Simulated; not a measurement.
# Calculated records

**Stretching the Zr chain started as a zigzag**

The cell holds 2 atoms: 2 Zr. Cell: a = 9.000 Å, b = 7.500 Å, c = 3.433 Å, α = 90.0°, β = 90.0°, γ = 90.0°. Vacuum lies along a and b. The structure's axis is c.

| Item | Value |
| --- | --- |
| method | DFT PBE, plane waves, PAW; relaxation at a fixed period (and 2 further levels or steps) |
| program | unnamed code |
| settings of one run | stretch 1.2, cutoff 420 eV, 1×1×24 k-mesh, Fermi-Dirac occupations, smearing width 0.05 eV, collinear spin, starting moments 1 1 μB |
| cost | 19 runs, 12 min in all on 4 threads of Arm Neoverse V2, shared host (the runs of this entry) |
| notes | In doubt: warnings of the run leave room for a lower electronic state (in some of the runs), so energies may not be the lowest and differences between runs may mislead. Values taken over the cell’s volume include its vacuum. The program’s warnings: seeded moment not kept. No search over magnetic orders was made; another may lie lower. |
| relaxed cell length | 2.861 Å |
| conductance at period × 0.88 | 4.68 G₀ |
| conductance at period × 1.0 | 4.00 G₀ |
| conductance at period × 1.13 | 4.00 G₀ |
| absolute moment at period × 0.88 | 0.501 μB |
| absolute moment at period × 1.0 | 0 μB |

The conductance goes from 4.68 G₀ at the shortest period to 3.95 G₀ at the longest, while the magnetic state changes too. At the relaxed period it forms two rows 2.29 Å apart, with 2.70 Å between atoms of unlike rows and 2.86 Å along a row: a strip of triangles.

[Hosts, paths, dates, database ids (printed as entryN), source tags and the programs' standing remarks are cut or masked in the printed files.]
